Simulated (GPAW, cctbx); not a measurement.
# By hand: from a DFT structure factor to an extinction distance in KCl

KCl, Pm-3m (no. 221), a = 3.8189 Å, b = 3.8189 Å, c = 3.8189 Å, α = 90.00°, β = 90.00°, γ = 90.00°.

| atom | mult. | x | y | z |
| --- | --- | --- | --- | --- |
| K1 | 1 | 0 | 0 | 0 |
| Cl1 | 1 | 1/2 | 1/2 | 1/2 |

The structure was built from the caesium chloride structure type, with a starting volume within about 10 % of a database entry's, and then relaxed; it need not be the stable form.

A DFT run (GPAW, PBE, 450 eV, 5×5×5 k-points, Fermi–Dirac width 0.05 eV) gives the static X-ray structure factor of 011 as 26.758 e for the conventional cell; superposed free atoms give 26.641 e. **Problem.** Find the Fourier component V of the crystal potential and the two-beam extinction distance at 200 kV in both cases.

**1. Geometry**

The cell volume is Ω = 55.69 Å³ and d(011) = 2.7004 Å, so g = 1/d = 0.3703 Å⁻¹.

**2. The nuclei**

Electrons feel nuclei as well as electrons, so the nuclear charges are summed with the same phases.

Phase sums Σ exp(2πi h·x), turned so that the total is real and positive: K +1.000, Cl +1.000. Then F_Z = 19 × (+1.000) + 17 × (+1.000) = 36.00 e. The electron term has the same sign for this reflection.

**3. Mott–Bethe**

Poisson's equation, term by term, gives V = (e/4πε₀)(F_Z − F)/(πΩg²), with e/4πε₀ = 14.3996 V Å.

The prefactor is 14.3996 × 2.7004²/(π × 55.69) = 0.60015 V per electron. Free atoms: (36.00 − 26.641) × 0.60015 = 5.617 V. Crystal: (36.00 − 26.758) × 0.60015 = 5.547 V. F changes by +0.44 % and V by -1.3 %: the same 0.12 e is measured against F_Z − F = 9.4 e in place of F = 26.6 e.

**4. Extinction distance**

In the two-beam case ξ = 1/(λU) with U = 2γm₀eV/h², that is ξ = 150.41 V Å²/(γλV).

At 200 kV, λ = 0.02508 Å and γ = 1.3914. Free atoms: ξ = 767 Å. Crystal: ξ = 777 Å. The thickness fringes go as sin²(πt/ξ), so the two patterns slip by a quarter of a period when t|1/ξ₁ − 1/ξ₀| = 1/4, at t ≈ 1535 nm, thicker than usual samples. Thermal motion, absorption and many-beam coupling, left out here, change a real pattern.

**5. Answer**

V(011) is 5.55 V against 5.62 V, and ξ is 777 against 767 Å. Limits: static atoms, two beams.

Wall times of the underlying runs (KCl), on shared hosts:

| program | run | level | atoms | k-mesh | cutoff | hardware | wall time |
| --- | --- | --- | --- | --- | --- | --- | --- |
| GPAW | relaxation | PBE | 2 | 4×4×4 | 570 eV | 4 MPI ranks of Arm Neoverse N1 | 13 s |
| GPAW | SCF and density | PBE | 2 | 5×5×5 | 450 eV | 4 MPI ranks of Arm Neoverse N1 | 6.5 s |
| cctbx | structure factors | – | – | – | – | 1 thread of Arm Neoverse N1 | 0.47 s |

Each time is that of one step. Some steps read the files of earlier runs, which need not all be listed here.
